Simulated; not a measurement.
# 2H-TaSSe monolayer in a perpendicular field, part 2 of 3

Wanted: the out-of-plane response of the 2H-TaSSe monolayer. A positive field points along +c.

Plane-wave DFT, PBE-D3(BJ), built-in PAW (the session's first sound run).

So far. Step 2 (Relaxing the slab): The lattice constant a goes from 3.405 to 3.375 Å.

**3. Single point, field 0, start network**

A sawtooth potential applies the field, turning back in the middle of the vacuum. With the dipole correction the typed value is the field outside the slab. The induced dipole is small, so the SCF threshold is tight.

The cell differs from the one that the last finished run ended in (c 38.225 → 21.242 Å).

Input file input.yaml:

```yaml
crystal:
  lattice:
    - [3.3745992105, 0.0, 0.0]
    - [-1.6872996052, 2.9224886438, 0.0]
    - [0.0, 0.0, 21.2423431292]
  atoms:
    - { symbol: Se, position: [0.3333333333, 0.6666666667, 0.4236820743] }
    - { symbol: Ta, position: [0.0, 0.0, 0.5050681873] }
    - { symbol: S, position: [0.3333333333, 0.6666666667, 0.5763179257] }
kpoints:
  mp_grid: { grid: [18, 18, 1] }
  band_path:
    path: [[0, 0, 0], [0.5, 0, 0], [0.33333333, 0.33333333, 0], [0, 0, 0]]
    npoints: 16
hamiltonian:
  xc: pbe
  dispersion: d3bj
scf:
  occupations: { method: fermi_dirac, width: 0.05 }
  convergence: { dr2_threshold: 1.0e-10 }
efield:
  axis: 3
  dipole_correction: true
  ramp_position: 0.97
  ramp_width: 0.06
  amplitude: 0
output:
  dos: { projected: true, e_range: [-6, 5] }
  bader: true
  write_potential: true
  write_density: true
  volumetric_format: npy
  elf: true
```

Started as:

```console
$ dft run input.yaml --threads 4 --pin off --max-ram 6144MiB --backend cpu --events-out ev --progress --plain --runs-dir out
```

Numbers of over 12 decimals in the logs are rounded to 6 here.

Output:

```text
[...]
Crystal: 3 atoms, lattice volume = 209.497 Å³
Basis set: ecut = 420 eV, 4139 PW (Γ)
Bands: 22, of which v1, the nominal top of the filled ones, is band 18 counted from 1 (17 counted from 0)
Symmetry: 6 space group operations
[...]
k-points: 37 of 324 (time reversal used)
[...]
SCF iter   1: F=—  HF=-16307.126201 eV  |F-HF|=—  |Δ(HF+E_count)|=         —  Δρ=3.18e-3  dr2=1.86e-1  ethr=1.77e-3  p=-0.045 e·Å  D=-3.92e-2 V/Å  ΔV_dip=0.83 eV  dr2_dipole=4.75e-2  V_vac-E_F(+/−)=5.60/4.76 eV  ⟨swp⟩=8.9  Hψ=4552  notcnv=0
efield: sawtooth ramp at fractional position 0.9700 (set: `efield.ramp_position`, or a place that a band, a saddle search or an elastic batch's reference lends), width 0.0600; the density the first Hamiltonian is built on has a dipole p = -0.045 e·Å; the dipole correction subtracts the counter field D = -3.92e-2 V/Å, which shifts the + side's vacuum level by +0.83 eV against the − side's; the planar-averaged density in the ramp window peaks in size at 2.8e-5 e/Å³
[...]
SCF iter   2: F=—  HF=-16307.122645 eV  |F-HF|=—  |Δ(HF+E_count)|=   3.56e-3  Δρ=2.41e-3  dr2=4.46e-2  ethr=5.32e-4  p=0.003 e·Å  D=2.54e-3 V/Å  ΔV_dip=-0.05 eV  dr2_dipole=4.43e-3  V_vac-E_F(+/−)=5.72/5.77 eV  ⟨swp⟩=3.0  Hψ=1492  notcnv=0
[...]
SCF iter  10: F=-16307.113871 eV  HF=-16307.113871 eV  |F-HF|=1.42e-10  |Δ(HF+E_count)|=   1.83e-9  Δρ=1.20e-7  dr2=3.38e-11  ethr=1.00e-12  p=-0.014 e·Å  D=-1.21e-2 V/Å  ΔV_dip=0.26 eV  dr2_dipole=9.98e-13  V_vac-E_F(+/−)=5.70/5.44 eV  ⟨swp⟩=3.8  Hψ=2544  notcnv=0
SCF 1 converged in 10 iterations: F = -16307.113871 eV  dr2 = 3.38e-11
[...]
NSCF: frozen V_eff on 49 k-points
efield: sawtooth ramp at fractional position 0.9700 (kept from the solve that this one continues, or follows in the run), width 0.0600; the density the first Hamiltonian is built on has a dipole p = -0.014 e·Å; the dipole correction subtracts the counter field D = -1.21e-2 V/Å, which shifts the + side's vacuum level by +0.26 eV against the − side's; the planar-averaged density in the ramp window peaks in size at 7.6e-6 e/Å³
WARN: The output density's exchange-correlation potential varies sharply where the density is thin. Do not read a vacuum level from v_tot or v_xc, or from such a field of the output density. On a cell that repeats whose density bears no net charge and no dipole along the vacuum's axis use v_es (v_loc + v_h of the components); under efield.dipole_correction with no amplitude use v_es + v_field, which holds any externa [...]
SCF converged after 10 iterations
Free energy (F): -16307.113871 eV
[...]
Internal energy: -16307.092724 eV  (E = F + TS)
E sigma→0 (E₀):  -16307.103297 eV
Entropy (-TS):   -0.021147 eV (-7.049 meV/atom)
Fermi energy:    -0.829174 eV
Dipole field:    D = -0.012080 V/Å  (p = -0.013986 e·Å, saw-weighted, corrected)
Work function:   Φ+ = 5.6991 eV   Φ− = 5.4424 eV
Levels:          The Fermi level and band energies are counted from a zero that moves with the ramp; work functions are not
[...]
--- Band table (eV; the first three rows and the last of 37) ---
  k-point 0: bands = [... 14 lower, -2.5539, -1.6871, -1.6871, 0.0340, 2.4334, 2.4334, 2.5389, 2.5389]
  k-point 1: bands = [... 14 lower, -2.6016, -1.7474, -1.7293, -0.0004, 2.3361, 2.4431, 2.4893, 2.5378]
  k-point 2: bands = [... 14 lower, -2.8062, -1.8943, -1.8268, -0.1243, 2.0775, 2.3828, 2.3992, 2.7783]
  k-point 36: bands = [... 14 lower, -4.2887, -3.6414, -2.6286, -0.1982, 1.4545, 3.1117, 3.6119, 4.7931]
--- Bader charges: 3 sites ---
  site symbol  charge [e]  shift [e]
     0     Se     -0.7379     0.0026
     1     Ta      1.6452     0.0053
     2      S     -0.9073     0.0026
  estimated error of the sums over rays = 6.6e-4 e
```

The job ended after 12 s (4 threads of Intel Xeon Platinum 8375C at 2.90GHz (Ice Lake), shared host; peak memory 0.66 GiB; 46 s of CPU time).

The column dr2 measures how far the density is from self-consistency, as an energy; F and HF (Harris–Foulkes) agree once it is small.

This step gave:

```yaml
energy_at_zero_smearing: -16307.1033 eV
work_function_upper_face: 5.699 eV
work_function_lower_face: 5.442 eV
dipole_along_the_normal: -0.01399 e·Å
step_between_the_vacuum_levels: 0.2566 eV
```

Running mean over a fixed 2.5 Å (it still follows the layers) of the planar mean; the ramp of the sawtooth is left out. Electron's electrostatic potential energy less the Fermi level against z:

```csv
z (Å),electron's electrostatic potential energy less the Fermi level (eV)
2.95,5.44
3.39,5.44
3.84,5.44
4.13,5.44
4.57,5.44
5.02,5.44
5.46,5.44
5.90,5.42
6.20,5.38
6.64,5.20
7.08,4.50
7.52,3.06
7.97,1.40
8.41,-0.356
8.70,-1.55
9.15,-3.90
9.59,-6.78
10.03,-8.50
10.47,-9.07
10.77,-9.36
11.21,-9.64
11.65,-8.65
12.10,-5.55
12.54,-2.47
12.83,-0.942
13.28,1.27
13.72,3.42
14.16,5.00
14.60,5.53
15.05,5.66
15.34,5.68
15.78,5.70
16.23,5.70
16.67,5.70
17.11,5.70
17.41,5.70
17.85,5.70
18.29,5.70
```

The density of states has structure finer than the step of the table below, so its rows give means over 0.2 eV, whole bins alone (the curve runs from -6 to 1.99 eV). Peaks (eV: height): -4.13: 5.87, -3.77: 7.48, -3.68: 7.11, -2.83: 8.57, -2.36: 4.89, -1.59: 6.70, -1.23: 4.87.

Density of states against energy, zero at the Fermi level; means over each step:

```csv
energy (eV),density of states (states/eV a cell)
-5.8,0.109
-5.6,1.16
-5.4,1.58
-5.2,1.90
-5.0,2.59
-4.8,2.58
-4.6,1.77
-4.4,1.76
-4.2,2.80
-4.0,1.82
-3.8,5.24
-3.6,1.91
-3.4,1.08
-3.2,1.16
-3.0,3.36
-2.8,4.70
-2.6,2.37
-2.4,2.78
-2.2,1.08
-2.0,1.02
-1.8,1.90
-1.6,4.86
-1.4,3.33
-1.2,3.72
-1.0,2.66
-0.8,0.226
-0.6,0
-0.4,0.995
-0.2,2.46
0.0,2.82
0.2,1.55
0.4,1.07
0.6,0.685
0.8,0.436
1.0,0
```

Projected DOS per atom over height of the atomic layer and energy from the Fermi level. Layers: Se Ta S from below.

Ten even steps from '_' (0.00 states/eV) to '@' (2.08 states/eV), each cell a mean:
```
______
______
______
__..__
__==__
..@@..
__==..
______
%%----
@@--++
++..--
::::::
::==++
++++%%
....::
====**
==--++
--::::
--====
::--==
..::::
______
```
Columns: height of the atomic layer (Å) from 9 to 12.2 (not evenly spaced); rows upwards: energy from the Fermi level (eV) from -5.96 to 1.96.

Electronic bands along the path, in eV, zero at the Fermi level:

```csv
point,band 14,band 15,band 16,band 17,band 18,band 19,band 20,band 21
Γ,-2.43,-1.72,-0.86,-0.86,0.86,3.26,3.26,3.37
halfway,-3.07,-2.38,-1.35,-1.26,-0.04,2.75,3.02,3.59
M,-3.77,-2.84,-1.62,-0.96,-0.34,3.43,3.70,4.20
halfway,-3.69,-2.96,-2.36,-1.64,0.19,2.99,3.97,4.36
K,-3.88,-3.46,-2.81,-1.80,0.63,2.28,3.94,4.44
halfway,-3.26,-2.82,-1.77,-1.08,-0.04,2.52,3.22,3.54
Γ,-2.43,-1.72,-0.86,-0.86,0.86,3.26,3.26,3.37
```

ELF in the ca plane at fractional y = 0.667, with atoms of Se and S within 0.2 Å of it. It is the smooth field of the valence electrons, not physical close to the nuclei.

Ten even steps from '0' (0.00) to '9' (0.92), each cell a mean:
```
00000000000012334312222332110000000000000000
00000000000000122212321121000000000000000000
00000000000135566521123565431000000000000000
00000000013578888752137889875310000000000000
00000000135899866763258758998520000000000000
00000000136899623663257305998631000000000000
00000000136899734763257527998631000000000000
00000000024789877862248889987410000000000000
00000000001367777642125788753100000000000000
```
Columns run along c (16.0 Å, from fractional 0.16 to 0.92 of the cell), rows up along a (3.4 Å). Atoms in or near the plane, at fractional coordinates: Se at (0.42, 0.33), S at (0.58, 0.33).

Valence density in the ca plane at fractional y = 0.667, with atoms of Se and S within 0.2 Å of it. It is the smooth field of the valence electrons, not physical close to the nuclei.

Ten steps, logarithmic in the rise over the least value, from '0' (0 e/Å³) to '9' (29 e/Å³), each cell a mean:
```
00000000000000011112211110000000000000000000
00000000000000001112221100000000000000000000
00000000000000111111111111000000000000000000
00000000000001233211112222100000000000000000
00000000000012576321112333210000000000000000
00000000000013798421123313310000000000000000
00000000000013697421113323210000000000000000
00000000000012344211112333210000000000000000
00000000000001122111111221100000000000000000
```
Columns run along c (16.0 Å, from fractional 0.16 to 0.92 of the cell), rows up along a (3.4 Å). Atoms in or near the plane, at fractional coordinates: Se at (0.42, 0.33), S at (0.58, 0.33).

Electrostatic potential energy in the ca plane at fractional y = 0.667, with atoms of Se and S within 0.2 Å of it. With pseudopotentials it is smooth inside the atoms' cores, unlike the true potential.

Ten even steps from '0' (-26 eV) to '9' (5 eV), each cell a mean:
```
99999999999999999998887533578899999999999999
99999999999999999999987533578999999999999999
99999999999999999988777654678889999999999999
99999999999999999863346777764358999999999999
99999999999999999623324788720005899999999999
99999999999999999525642788600003899999999999
99999999999999999624532788600004899999999999
99999999999999999742225777741027999999999999
99999999999999999976567655676679999999999999
```
Columns run along c (16.0 Å, from fractional 0.09 to 0.84 of the cell; values clipped at the 3rd and 97th percentile), rows up along a (3.4 Å). Atoms in or near the plane, at fractional coordinates: Se at (0.42, 0.33), S at (0.58, 0.33).

The work function of the upper face is 5.70 eV.

**4. Single point, field 0.1 V/Å**

input.yaml: that of step 3 with these lines changed.

```diff
@@ -23,8 +23,6 @@
   dipole_correction: true
-  ramp_position: 0.97
-  ramp_width: 0.06
-  amplitude: 0
+  ramp_position: 0.9412
+  ramp_width: 0.1106
+  amplitude: 0.1
 output:
-  dos: { projected: true, e_range: [-6, 5] }
-  bader: true
   write_potential: true
@@ -32,2 +30 @@
   volumetric_format: npy
-  elf: true
```

Output:

```text
[...]
Crystal: 3 atoms, lattice volume = 209.497 Å³
Basis set: ecut = 420 eV, 4139 PW (Γ)
Bands: 22, of which v1, the nominal top of the filled ones, is band 18 counted from 1 (17 counted from 0)
Symmetry: 6 space group operations
[...]
k-points: 37 of 324 (time reversal used)
[...]
--- Band table (eV; the first three rows and the last of 37) ---
  k-point 0: bands = [... 14 lower, -2.5584, -1.6881, -1.6881, 0.0402, 2.4341, 2.4341, 2.5398, 2.5398]
  k-point 1: bands = [... 14 lower, -2.6055, -1.7486, -1.7309, 0.0055, 2.3315, 2.4489, 2.4881, 2.5406]
  k-point 2: bands = [... 14 lower, -2.8089, -1.8961, -1.8296, -0.1192, 2.0706, 2.3917, 2.3992, 2.7800]
  k-point 36: bands = [... 14 lower, -4.2860, -3.6410, -2.6288, -0.1980, 1.4561, 3.1117, 3.6107, 4.7933]
[key lines of the parts left out:]
SCF converged after 12 iterations
Free energy (F): -16307.113924 eV
Fermi energy:    -0.826885 eV
Dipole field:    D = 0.013015 V/Å  (p = 0.015068 e·Å, saw-weighted, corrected)
```

Elapsed: 5.7 s, on 4 threads; peak memory 0.62 GiB; 21 s of CPU time.

The dipole is 0.0151 e·Å, 0.0291 e·Å from its value without field.

**5. Atoms held, field -0.1 V/Å**

input.yaml: that of step 4 with these lines changed.

```diff
@@ -25,3 +25,3 @@
   ramp_width: 0.1106
-  amplitude: 0.1
+  amplitude: -0.1
 output:
```

Output:

```text
[...]
Crystal: 3 atoms, lattice volume = 209.497 Å³
Basis set: ecut = 420 eV, 4139 PW (Γ)
Bands: 22, of which v1, the nominal top of the filled ones, is band 18 counted from 1 (17 counted from 0)
Symmetry: 6 space group operations
[...]
k-points: 37 of 324 (time reversal used)
[...]
--- Band table (eV; the first three rows and the last of 37) ---
  k-point 0: bands = [... 14 lower, -2.5487, -1.6851, -1.6851, 0.0288, 2.4335, 2.4335, 2.5392, 2.5392]
  k-point 1: bands = [... 14 lower, -2.5969, -1.7453, -1.7267, -0.0054, 2.3412, 2.4382, 2.4910, 2.5364]
  k-point 2: bands = [... 14 lower, -2.8025, -1.8916, -1.8231, -0.1284, 2.0845, 2.3744, 2.4000, 2.7777]
  k-point 36: bands = [... 14 lower, -4.2906, -3.6407, -2.6271, -0.1974, 1.4540, 3.1127, 3.6140, 4.7937]
[key lines of the parts left out:]
SCF converged after 12 iterations
Free energy (F): -16307.116721 eV
Fermi energy:    -0.830413 eV
Dipole field:    D = -0.037161 V/Å  (p = -0.043023 e·Å, saw-weighted, corrected)
```

Run time: 5.7 s. Hardware: 4 threads; peak memory 0.6 GiB.

The dipole is -0.0430 e·Å, -0.0290 e·Å from its value without field.

**6. Atoms held, field 0.2 V/Å**

input.yaml: that of step 5 with these lines changed.

```diff
@@ -25,3 +25,3 @@
   ramp_width: 0.1106
-  amplitude: -0.1
+  amplitude: 0.2
 output:
```

Output:

```text
[...]
Crystal: 3 atoms, lattice volume = 209.497 Å³
Basis set: ecut = 420 eV, 4139 PW (Γ)
Bands: 22, of which v1, the nominal top of the filled ones, is band 18 counted from 1 (17 counted from 0)
Symmetry: 6 space group operations
[...]
k-points: 37 of 324 (time reversal used)
[...]
--- Band table (eV; the first three rows and the last of 37) ---
  k-point 0: bands = [... 14 lower, -2.5647, -1.6907, -1.6907, 0.0445, 2.4328, 2.4328, 2.5394, 2.5394]
  k-point 1: bands = [... 14 lower, -2.6112, -1.7514, -1.7342, 0.0096, 2.3246, 2.4527, 2.4848, 2.5422]
  k-point 2: bands = [... 14 lower, -2.8135, -1.8995, -1.8343, -0.1157, 2.0611, 2.3975, 2.3987, 2.7800]
  k-point 36: bands = [... 14 lower, -4.2851, -3.6423, -2.6307, -0.1995, 1.4560, 3.1097, 3.6077, 4.7918]
[key lines of the parts left out:]
SCF converged after 12 iterations
Free energy (F): -16307.116884 eV
Fermi energy:    -0.826254 eV
Dipole field:    D = 0.038121 V/Å  (p = 0.044134 e·Å, saw-weighted, corrected)
```

Wall time 5.7 s (4 threads); peak memory 0.62 GiB; 21 s of CPU time.

The dipole is 0.0441 e·Å, 0.0581 e·Å from its value without field.

**7. Atoms held, field -0.2 V/Å**

input.yaml: that of step 6 with these lines changed.

```diff
@@ -25,3 +25,3 @@
   ramp_width: 0.1106
-  amplitude: 0.2
+  amplitude: -0.2
 output:
```

Output:

```text
[...]
Crystal: 3 atoms, lattice volume = 209.497 Å³
Basis set: ecut = 420 eV, 4139 PW (Γ)
Bands: 22, of which v1, the nominal top of the filled ones, is band 18 counted from 1 (17 counted from 0)
Symmetry: 6 space group operations
[...]
k-points: 37 of 324 (time reversal used)
[...]
--- Band table (eV; the first three rows and the last of 37) ---
  k-point 0: bands = [... 14 lower, -2.5453, -1.6849, -1.6849, 0.0217, 2.4316, 2.4316, 2.5381, 2.5381]
  k-point 1: bands = [... 14 lower, -2.5940, -1.7448, -1.7259, -0.0121, 2.3443, 2.4312, 2.4905, 2.5338]
  k-point 2: bands = [... 14 lower, -2.8006, -1.8905, -1.8211, -0.1342, 2.0890, 2.3639, 2.3992, 2.7755]
  k-point 36: bands = [... 14 lower, -4.2943, -3.6415, -2.6272, -0.1983, 1.4518, 3.1118, 3.6143, 4.7927]
[key lines of the parts left out:]
SCF converged after 12 iterations
Free energy (F): -16307.122476 eV
Fermi energy:    -0.833296 eV
Dipole field:    D = -0.062244 V/Å  (p = -0.072063 e·Å, saw-weighted, corrected)
```

Elapsed: 5.6 s, on 4 threads; peak memory 0.59 GiB.

The dipole is -0.0721 e·Å, -0.0581 e·Å from its value without field.

**8. Atoms held, field 0.35 V/Å**

input.yaml: that of step 7 with these lines changed.

```diff
@@ -23,6 +23,8 @@
   dipole_correction: true
-  ramp_position: 0.9412
-  ramp_width: 0.1106
-  amplitude: -0.2
+  ramp_position: 0.9136
+  ramp_width: 0.1658
+  amplitude: 0.35
 output:
+  dos: { projected: true, e_range: [-6, 5] }
+  bader: true
   write_potential: true
@@ -30 +32,2 @@
   volumetric_format: npy
+  elf: true
```

Output:

```text
[...]
Crystal: 3 atoms, lattice volume = 209.497 Å³
Basis set: ecut = 420 eV, 4139 PW (Γ)
Bands: 22, of which v1, the nominal top of the filled ones, is band 18 counted from 1 (17 counted from 0)
Symmetry: 6 space group operations
[...]
k-points: 37 of 324 (time reversal used)
[...]
k-point 2: bands = [... 14 lower, -2.8219, -1.9063, -1.8429, -0.1121, 2.0427, 2.3934, 2.4070, 2.7788]
  k-point 36: bands = [... 14 lower, -4.2855, -3.6455, -2.6346, -0.2033, 1.4543, 3.1049, 3.6014, 4.7879]
--- Bader charges: 3 sites ---
  site symbol  charge [e]  shift [e]
     0     Se     -0.7548     0.0026
     1     Ta      1.6455     0.0053
     2      S     -0.8907     0.0027
  estimated error of the sums over rays = 6.9e-4 e
[key lines of the parts left out:]
SCF converged after 12 iterations
Free energy (F): -16307.126777 eV
Fermi energy:    -0.826771 eV
Dipole field:    D = 0.075820 V/Å  (p = 0.087780 e·Å, saw-weighted, corrected)
```

It took 13 s on 4 threads; peak memory 0.64 GiB.

The dipole is 0.0878 e·Å, 0.102 e·Å from its value without field.

**9. Response, atoms held**

This step: plane-wave DFT, PBE-D3(BJ), built-in PAW; response to a field along the normal, atoms held.

The dipoles give the slope, and the difference of two potentials shows where the field is screened.

Numbers from this step:

- equivalent conductor thickness p/(ε₀AE): 5.329 Å
- distance between the outer atoms: 3.242 Å

Table of dipole of the cell by applied field:

```csv
applied field (V/Å),dipole of the cell (e·Å)
-0.200,-0.0721
-0.100,-0.0430
0.000,-0.0140
0.100,0.0151
0.200,0.0441
0.350,0.0878
```

Local field over the applied field, running mean. From the potentials at -0.1 and 0.1 V/Å; running mean over 2.5 Å. Table of local field over applied field by z:

```csv
z (Å),local field over applied field
4.5,0.999
5.0,0.996
5.5,0.987
6.0,0.964
6.5,0.906
7.0,0.791
7.5,0.628
8.0,0.451
8.5,0.274
9.0,0.133
9.5,0.0679
10.0,0.0450
10.5,0.0322
11.0,0.0428
11.5,0.0671
12.0,0.119
12.5,0.240
13.0,0.412
13.5,0.592
14.0,0.763
14.5,0.892
15.0,0.960
15.5,0.987
16.0,0.996
16.5,0.999
17.0,1.000
```

Electrons, planar mean, per unit field. The induced electron density by z:

```csv
z (Å),induced electron density (e/Å³ per V/Å)
4.5,5.4e-6
5.0,1.7e-5
5.5,5.6e-5
6.0,1.7e-4
6.5,4.7e-4
7.0,0.00122
7.5,0.00265
8.0,0.00365
8.5,0.00166
9.0,7.4e-4
9.5,7.8e-4
10.0,-0.00109
10.5,-3.6e-4
11.0,8.3e-4
11.5,1.6e-4
12.0,-9.4e-4
12.5,-0.00106
13.0,-0.00364
13.5,-0.00311
14.0,-0.00144
14.5,-5.4e-4
15.0,-1.8e-4
15.5,-5.6e-5
16.0,-1.7e-5
16.5,-4.7e-6
17.0,-1.3e-6
```

By hand: between -0.1 and 0.1 V/Å the dipole changes by 0.05809 e·Å, a slope of 0.2905 e·Å²/V. A perfect conductor of thickness t has p = ε₀AEt, so t = 180.95 × 0.2905 / 9.862 = 5.33 Å (e/ε₀ = 180.95 V·Å, A in Å²).

The induced dipole is that of a conductor 5.33 Å thick.

(Continued in part 3 of 3.)

[Logs are printed without paths, hosts, clocks, repeated set-up lines and the standing remarks that a program may print on its own settings, such as how far it seeks lower states.]

[Hosts, paths, dates, database ids (printed as entryN), source tags and the programs' standing remarks are cut or masked in the printed files.]

[Maps of the electrostatic potential energy from the program leave out the sawtooth potential of an applied field or a dipole correction, so their vacuum need not be flat; planar profiles and work functions include it.]

[The density of states shown here was stored with 400 of the rows of the run's finer table, so its peaks can read low, often by over a quarter, or be missed, and its means over a window can be off by a tenth or more.]
